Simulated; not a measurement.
# How strongly the parts of twisted 1T-MgBr2 bilayer, 21.79° (42 atoms) bind, part 3 of 3

How much energy holds the two parts of twisted 1T-MgBr2 bilayer, 21.79° (42 atoms) together, how does it fall off with distance, and how much does it hang on the functional?

Kohn-Sham DFT, revPBE+D3(BJ), PAW (set soft_2), plane waves.

So far. Step 8 (Upper part moved by -0.3 Å): Upper part moved by -0.3 Å: the energy stands 0.261 eV above that of the reference.

### Step 9. Upper part moved by +0.8 Å

Another point of the curve.

Input and log are left out; they have the form of those shown for this kind of step.

The job ended after 86 s (4 threads of Arm Neoverse V1, shared host; peak memory 6.3 GiB).

Upper part moved by +0.8 Å: the energy stands 0.330 eV above that of the reference.

### Step 10. Upper part moved by +1.6 Å

Another point of the curve.

Input and log are left out; they have the form of those shown for this kind of step.

Run time: 83 s. Hardware: 4 threads of Arm Neoverse V1, shared host; peak memory 6.3 GiB; 5.4 min of CPU time.

Upper part moved by +1.6 Å: the energy stands 0.738 eV above that of the reference.

### Step 11. Upper part moved by +3 Å

Another point of the curve.

input.yaml

```yaml
crystal:
  lattice:
    - [10.1068, 0.0, 0.0]
    - [-5.0534, 8.75275, 0.0]
    - [0.0, 0.0, 21.12]
  atoms:
    - { symbol: Mg, position: [0.99916, 0.99826, 0.34861] }
    - { symbol: Br, position: [0.19164, 0.23612, 0.41851] }
    - { symbol: Br, position: [0.23805, 0.0461, 0.27605] }
    - { symbol: Mg, position: [0.14236, 0.42754, 0.34776] }
    - { symbol: Br, position: [0.3308, 0.6647, 0.41951] }
    - { symbol: Br, position: [0.38058, 0.47618, 0.27539] }
    [... 30 atom lines left out ...]
    - { symbol: Mg, position: [0.12864, 0.06771, 0.79383] }
    - { symbol: Br, position: [0.36631, 0.25692, 0.86647] }
    - { symbol: Br, position: [0.31731, 0.01936, 0.72179] }
    - { symbol: Mg, position: [0.27191, 0.78181, 0.79325] }
    - { symbol: Br, position: [0.51007, 0.97211, 0.8655] }
    - { symbol: Br, position: [0.46513, 0.73486, 0.72252] }
kpoints:
  mp_grid: { grid: [3, 3, 1] }
hamiltonian:
  xc: revpbe
  dispersion: d3bj
scf:
  occupations: { method: fermi_dirac, width: 0.05 }
output:
  forces: true
  eigenvalues: true
```

The run is started by

```
dft run input.yaml --threads 4 --pin off --max-ram 15872MiB --backend cpu --events-out ev --progress --plain --runs-dir out
```

Numbers of over 12 decimals in the logs are rounded to 6 here.

Output:

```text
[...]
Crystal: 42 atoms, lattice volume = 1868.324 Å³
Basis set: ecut = 420 eV, 36491 PW (Γ), exchange–correlation on 144×144×288 points (8 copies of the dense FFT grid, shifted against one another)
Bands: 210, of which v1, the nominal top of the filled ones, is band 168 counted from 1 (167 counted from 0)
Symmetry: 1 space group operations
[...]
k-points: 5 of 9 (time reversal used)
[...]
SCF iter   1: F=—  HF=-105096.730129 eV  |F-HF|=—  |Δ(HF+E_count)|=         —  Δρ=1.34e-3  dr2=4.16e-2  ethr=1.77e-3  ⟨swp⟩=10.4  Hψ=6001  notcnv=0  defer=48
[...]
SCF iter   7: F=-105096.743556 eV  HF=-105096.743556 eV  |F-HF|=6.26e-9  |Δ(HF+E_count)|=   1.63e-7  Δρ=8.24e-7  dr2=2.92e-8  ethr=2.98e-11  ⟨swp⟩=15.8  Hψ=4757  notcnv=0
SCF 1 converged in 7 iterations: F = -105096.743556 eV  dr2 = 2.92e-8
[...]
SCF converged after 7 iterations
Free energy (F): -105096.743556 eV
[...]
Internal energy: -105096.743556 eV  (E = F + TS)
E sigma→0 (E₀):  -105096.743556 eV
Fermi energy:    1.150536 eV
[...]
Σ components = -105096.743556   (vs F -105096.743556, Δ=0.00e0)
--- Forces (eV/Å), atoms counted from 1 ---
  atom   1  Mg    -0.00515354    -0.00392960    -0.01880028
  atom   2  Br    -0.03926721     0.05309723     0.14664547
  atom   3  Br    -0.00560440     0.00345528    -0.02484753
  atom   4  Mg    -0.00353530    -0.00339898    -0.02371782
[...]
atom  42  Br    -0.05928988    -0.03397107    -0.08968865
  max |Σ_I F_I| component: 1.31e-6 eV/Å
--- Band table (eV; the first three rows and the last of 5) ---
[...]
```

Elapsed: 77 s, on 4 threads of Arm Neoverse V1, shared host; peak memory 6.3 GiB.

Upper part moved by +3 Å: the energy stands 1.06 eV above that of the reference.

### Step 12. Whole cell, LDA

The three cells are solved again with another functional, at the same geometry, to see how much of the binding hangs on it.

This step: Kohn-Sham DFT, LDA, PAW (set soft_2), plane waves.

input.yaml

```yaml
crystal:
  lattice:
    - [10.1068, 0.0, 0.0]
    - [-5.0534, 8.75275, 0.0]
    - [0.0, 0.0, 21.12]
  atoms:
    [... the 42 atom lines of step 4 ...]
kpoints:
  mp_grid: { grid: [3, 3, 1] }
hamiltonian:
  xc: lda
scf:
  occupations: { method: fixed }
output:
  forces: true
```

Output:

```text
[...]
Crystal: 42 atoms, lattice volume = 1868.324 Å³
Basis set: ecut = 420 eV, 36491 PW (Γ)
Bands: 210, of which v1, the nominal top of the filled ones, is band 168 counted from 1 (167 counted from 0)
Symmetry: 1 space group operations
[...]
k-points: 5 of 9 (time reversal used)
[...]
SCF iter   1: F=—  HF=-102112.881595 eV  |F-HF|=—  |Δ(HF+E_count)|=         —  Δρ=3.87e-3  dr2=1.40e-1  ethr=1.77e-3  ⟨swp⟩=6.4  Hψ=3670  notcnv=0  defer=191
[...]
SCF iter   6: F=—  HF=-102112.805401 eV  |F-HF|=—  |Δ(HF+E_count)|=   4.01e-5  Δρ=6.39e-6  dr2=1.58e-6  ethr=2.94e-9  ⟨swp⟩=2.0  Hψ=1479  notcnv=0  defer=196
SCF iter   7: F=-102112.805401 eV  HF=-102112.805401 eV  |F-HF|=1.09e-8  |Δ(HF+E_count)|=   2.15e-8  Δρ=1.29e-6  dr2=3.99e-8  ethr=2.98e-11  ⟨swp⟩=4.0  Hψ=3895  notcnv=0
SCF 1 converged in 7 iterations: F = -102112.805401 eV  dr2 = 3.99e-8
[...]
SCF converged after 7 iterations
Free energy (F): -102112.805401 eV
[...]
Internal energy: -102112.805401 eV  (E = F + TS)
E sigma→0 (E₀):  -102112.805401 eV
Fermi energy:    -1.640521 eV
[...]
Σ components = -102112.805401   (vs F -102112.805401, Δ=0.00e0)
--- Forces (eV/Å), atoms counted from 1 ---
  atom   1  Mg     0.00032299     0.00146403    -0.02983574
  atom   2  Br    -0.01124532     0.01618063    -0.24789690
  atom   3  Br     0.00114886    -0.00306494     0.29790370
  atom   4  Mg    -0.00238416     0.00378945    -0.03543666
[...]
atom  42  Br    -0.01786139    -0.00640597     0.26441128
  max |Σ_I F_I| component: 2.46e-5 eV/Å
```

Run time: 62 s. Hardware: 4 threads; peak memory 5.7 GiB.

### Step 13. Lower part, LDA

A part alone at that level.

input.yaml, the sections that differ from step 12:

```yaml
crystal:
  lattice:
    - [10.1068, 0.0, 0.0]
    - [-5.0534, 8.75275, 0.0]
    - [0.0, 0.0, 21.12]
  atoms:
    [... the 21 atom lines of step 5 ...]
scf:
  occupations: { method: fermi_dirac, width: 0.05 }
# kpoints, hamiltonian, output: as in step 12
```

Output:

```text
[...]
Crystal: 21 atoms, lattice volume = 1868.324 Å³
Basis set: ecut = 420 eV, 36491 PW (Γ)
Bands: 105, of which v1, the nominal top of the filled ones, is band 84 counted from 1 (83 counted from 0)
Symmetry: 1 space group operations
[...]
k-points: 5 of 9 (time reversal used)
[...]
SCF iter   1: F=—  HF=-51056.216243 eV  |F-HF|=—  |Δ(HF+E_count)|=         —  Δρ=2.73e-3  dr2=6.33e-2  ethr=1.77e-3  ⟨swp⟩=12.4  Hψ=3032  notcnv=0  defer=8
[...]
SCF iter   7: F=-51056.184813 eV  HF=-51056.184813 eV  |F-HF|=5.61e-8  |Δ(HF+E_count)|=   2.17e-8  Δρ=1.50e-6  dr2=9.10e-8  ethr=5.95e-11  ⟨swp⟩=5.2  Hψ=1807  notcnv=0
SCF 1 converged in 7 iterations: F = -51056.184813 eV  dr2 = 9.10e-8
[...]
SCF converged after 7 iterations
Free energy (F): -51056.184813 eV
[...]
Internal energy: -51056.184813 eV  (E = F + TS)
E sigma→0 (E₀):  -51056.184813 eV
Fermi energy:    -2.249466 eV
[...]
Σ components = -51056.184813   (vs F -51056.184813, Δ=0.00e0)
--- Forces (eV/Å), atoms counted from 1 ---
  atom   1  Mg    -0.00321511    -0.00103829    -0.02058567
  atom   2  Br    -0.03389779     0.04383062    -0.19630817
  atom   3  Br    -0.00215277     0.00016579     0.29900062
  atom   4  Mg    -0.00220092    -0.00104691    -0.02489310
[...]
atom  21  Br     0.00063324    -0.00023312     0.30101399
  max |Σ_I F_I| component: 4.70e-3 eV/Å
```

Elapsed: 25 s, on 4 threads; peak memory 3.3 GiB.

### Step 14. Upper part, LDA

A part alone at that level.

input.yaml, as its differences from that of step 13:

```diff
@@ -6,3 +6,3 @@
   atoms:
-    [... the 21 atom lines of step 5 ...]
+    [... the 21 atom lines of step 6 ...]
 kpoints:
```

Output:

```text
[...]
Crystal: 21 atoms, lattice volume = 1868.324 Å³
Basis set: ecut = 420 eV, 36491 PW (Γ)
Bands: 105, of which v1, the nominal top of the filled ones, is band 84 counted from 1 (83 counted from 0)
Symmetry: 1 space group operations
[...]
k-points: 5 of 9 (time reversal used)
[...]
SCF iter   1: F=—  HF=-51056.217836 eV  |F-HF|=—  |Δ(HF+E_count)|=         —  Δρ=2.73e-3  dr2=6.37e-2  ethr=1.77e-3  ⟨swp⟩=12.2  Hψ=3037  notcnv=0  defer=6
[...]
SCF iter   7: F=-51056.184509 eV  HF=-51056.184510 eV  |F-HF|=1.85e-8  |Δ(HF+E_count)|=   8.55e-8  Δρ=1.63e-6  dr2=6.58e-8  ethr=5.95e-11  ⟨swp⟩=5.2  Hψ=1860  notcnv=0
SCF 1 converged in 7 iterations: F = -51056.184509 eV  dr2 = 6.58e-8
[...]
SCF converged after 7 iterations
Free energy (F): -51056.184509 eV
[...]
Internal energy: -51056.184509 eV  (E = F + TS)
E sigma→0 (E₀):  -51056.184509 eV
Fermi energy:    -2.249489 eV
[...]
Σ components = -51056.184509   (vs F -51056.184509, Δ=0.00e0)
--- Forces (eV/Å), atoms counted from 1 ---
  atom   1  Mg     0.00387625     0.00059799     0.02460194
  atom   2  Br     0.00304573     0.00153200    -0.29835996
  atom   3  Br     0.00785205     0.00999320     0.34755512
  atom   4  Mg     0.00107384     0.00006236     0.02730828
[...]
atom  21  Br    -0.05045760    -0.02740965     0.25023363
  max |Σ_I F_I| component: 4.73e-3 eV/Å
```

Wall time 25 s (4 threads); peak memory 3.3 GiB.

At this level the whole less its parts is -0.436 eV.

### Step 15. Whole cell, PBE+D4

The three cells are solved again with another functional, at the same geometry, to see how much of the binding hangs on it.

This step: Kohn-Sham DFT, PBE+D4, PAW (set soft_2), plane waves.

input.yaml, the sections that differ from step 14:

```yaml
crystal:
  lattice:
    - [10.1068, 0.0, 0.0]
    - [-5.0534, 8.75275, 0.0]
    - [0.0, 0.0, 21.12]
  atoms:
    [... the 42 atom lines of step 4 ...]
hamiltonian:
  xc: pbe
  dispersion: d4
scf:
  occupations: { method: fixed }
# kpoints, output: as in step 14
```

Output:

```text
[...]
Crystal: 42 atoms, lattice volume = 1868.324 Å³
Basis set: ecut = 420 eV, 36491 PW (Γ), exchange–correlation on 144×144×288 points (8 copies of the dense FFT grid, shifted against one another)
Bands: 210, of which v1, the nominal top of the filled ones, is band 168 counted from 1 (167 counted from 0)
Symmetry: 1 space group operations
[...]
k-points: 5 of 9 (time reversal used)
[...]
SCF iter   1: F=—  HF=-104933.682200 eV  |F-HF|=—  |Δ(HF+E_count)|=         —  Δρ=5.31e-4  dr2=6.06e-3  ethr=1.77e-3  ⟨swp⟩=6.4  Hψ=3882  notcnv=0  defer=187
[...]
SCF iter   5: F=—  HF=-104933.690734 eV  |F-HF|=—  |Δ(HF+E_count)|=   7.99e-5  Δρ=3.85e-6  dr2=4.17e-7  ethr=5.63e-9  ⟨swp⟩=2.0  Hψ=1488  notcnv=0  defer=190
SCF iter   6: F=-104933.690734 eV  HF=-104933.690734 eV  |F-HF|=1.09e-9  |Δ(HF+E_count)|=   6.30e-8  Δρ=1.20e-6  dr2=4.62e-8  ethr=2.98e-11  ⟨swp⟩=5.0  Hψ=3719  notcnv=0
SCF 1 converged in 6 iterations: F = -104933.690734 eV  dr2 = 4.62e-8
[...]
SCF converged after 6 iterations
Free energy (F): -104933.690734 eV
[...]
Internal energy: -104933.690734 eV  (E = F + TS)
E sigma→0 (E₀):  -104933.690734 eV
Fermi energy:    -1.414010 eV
[...]
Σ components = -104933.690734   (vs F -104933.690734, Δ=0.00e0)
--- Forces (eV/Å), atoms counted from 1 ---
  atom   1  Mg    -0.00078843    -0.00083807    -0.02040787
  atom   2  Br    -0.00328105     0.00794307    -0.05143380
  atom   3  Br    -0.00116408    -0.00057396     0.03068769
  atom   4  Mg    -0.00405826     0.00239116    -0.02725156
[...]
atom  42  Br    -0.00673916    -0.00039512     0.06557481
  max |Σ_I F_I| component: 1.42e-6 eV/Å
```

Run time: 57 s. Hardware: 4 threads; peak memory 5.9 GiB.

### Step 16. Lower part, PBE+D4

A part alone at that level.

input.yaml, the sections that differ from step 15:

```yaml
crystal:
  lattice:
    - [10.1068, 0.0, 0.0]
    - [-5.0534, 8.75275, 0.0]
    - [0.0, 0.0, 21.12]
  atoms:
    [... the 21 atom lines of step 5 ...]
scf:
  occupations: { method: fermi_dirac, width: 0.05 }
# kpoints, hamiltonian, output: as in step 15
```

Output:

```text
[...]
Crystal: 21 atoms, lattice volume = 1868.324 Å³
Basis set: ecut = 420 eV, 36491 PW (Γ), exchange–correlation on 144×144×288 points (8 copies of the dense FFT grid, shifted against one another)
Bands: 105, of which v1, the nominal top of the filled ones, is band 84 counted from 1 (83 counted from 0)
Symmetry: 1 space group operations
[...]
k-points: 5 of 9 (time reversal used)
[...]
SCF iter   1: F=—  HF=-52466.454659 eV  |F-HF|=—  |Δ(HF+E_count)|=         —  Δρ=4.27e-4  dr2=7.60e-3  ethr=1.77e-3  ⟨swp⟩=12.0  Hψ=2906  notcnv=0  defer=15
[...]
SCF iter   7: F=-52466.465639 eV  HF=-52466.465639 eV  |F-HF|=1.23e-8  |Δ(HF+E_count)|=   1.42e-8  Δρ=6.15e-7  dr2=1.72e-8  ethr=5.95e-11  ⟨swp⟩=4.2  Hψ=1478  notcnv=0
SCF 1 converged in 7 iterations: F = -52466.465639 eV  dr2 = 1.72e-8
[...]
SCF converged after 7 iterations
Free energy (F): -52466.465639 eV
[...]
Internal energy: -52466.465639 eV  (E = F + TS)
E sigma→0 (E₀):  -52466.465639 eV
Fermi energy:    -1.913444 eV
[...]
Σ components = -52466.465639   (vs F -52466.465639, Δ=0.00e0)
--- Forces (eV/Å), atoms counted from 1 ---
  atom   1  Mg    -0.00451732    -0.00303758    -0.02095793
  atom   2  Br    -0.03778647     0.05080033     0.07847829
  atom   3  Br    -0.00453704     0.00260406     0.02857827
  atom   4  Mg    -0.00316139    -0.00298615    -0.02627522
[...]
atom  21  Br     0.00331664    -0.00005190     0.03142514
  max |Σ_I F_I| component: 2.45e-5 eV/Å
```

The job ended after 28 s (4 threads; peak memory 3.5 GiB; 1.8 min of CPU time).

### Step 17. Upper part, PBE+D4

A part alone at that level.

Input and log are left out; they have the form of those shown for this kind of step.

The job ended after 24 s (4 threads of Arm Neoverse V1, shared host; peak memory 3.5 GiB; 94 s of CPU time).

At this level the whole less its parts is -0.760 eV.

### Step 18. Interaction energy

Whole cell less its two parts, each frozen at the geometry of the whole and solved in the same cell with the same functional, so that energy zeros cancel. The upper part is 'layer 2' and the lower part 'layer 1'. The nearest atoms of the two parts stand 3.53 Å apart. The face is 88.46 Å².

| functional | interaction energy (eV) | of it, the added dispersion term (eV) | per area (meV/Å²) | per area (J/m²) | per atom of the upper part (meV) |
| --- | --- | --- | --- | --- | --- |
| revPBE+D3(BJ) | -1.352 | -2.101 | -15.3 | -0.24 | -64.4 |
| LDA | -0.436 | - | -4.9 | -0.08 | -20.8 |
| PBE+D4 | -0.760 | -1.052 | -8.6 | -0.14 | -36.2 |

### Step 19. Energy against separation

The upper part is moved rigidly along the normal from its place in the reference.

| shift (Å) | energy change (eV) | per area (meV/Å²) | share of the binding lost (%) | gap (eV) |
| --- | --- | --- | --- | --- |
| -0.3 | 0.261 | 2.95 | - | 4.76 |
| +0.0 | 0.000 | 0.00 | - | 4.86 |
| +0.3 | 0.049 | 0.56 | 4 | 4.86 |
| +0.8 | 0.330 | 3.73 | 24 | 4.87 |
| +1.6 | 0.738 | 8.34 | 55 | 4.88 |
| +3.0 | 1.059 | 11.97 | 78 | 4.90 |

### Step 20. Levels of whole and parts

| cell | gap (eV) | vacuum level at the upper face, over the highest filled level, or over E_F where no gap is given (eV) | moment (μB) |
| --- | --- | --- | --- |
| whole | 4.86 | 7.27 | no spin |
| lower part | 4.99 | 7.24 | no spin |
| upper part | 4.99 | 7.26 | no spin |

### Step 21. Findings

The parts bind with 15.3 meV/Å² (1.35 eV for the cell) at the level revPBE+D3(BJ), the size of van der Waals binding between sheets. The added dispersion term contributes -2.101 eV, the functional itself 0.749 eV. At this one geometry the functionals range from -15.3 (revPBE+D3(BJ)) to -4.9 meV/Å² (LDA). The curvature over ±0.3 Å is 0.62×10²⁰ N/m³, and the energy rises faster on the near side. At +3.0 Å, 78 % of the binding is lost; the shift also narrows the vacuum to the periodic image. On the run's k-points the gap of the whole, 4.86 eV, lies 0.13 eV under the smaller of the parts'.

**Limits.** The parts are frozen, so the energy of their deformation isn't counted. No correction is made for dipoles across the vacuum, and the parts also feel their periodic images through it.

The DFT runs together took 18 min of wall time.

[Logs are printed without paths, hosts, clocks, repeated set-up lines and the standing remarks that a program may print on its own settings, such as how far it seeks lower states.]

[Hosts, paths, dates, database ids (printed as entryN), source tags and the programs' standing remarks are cut or masked in the printed files.]
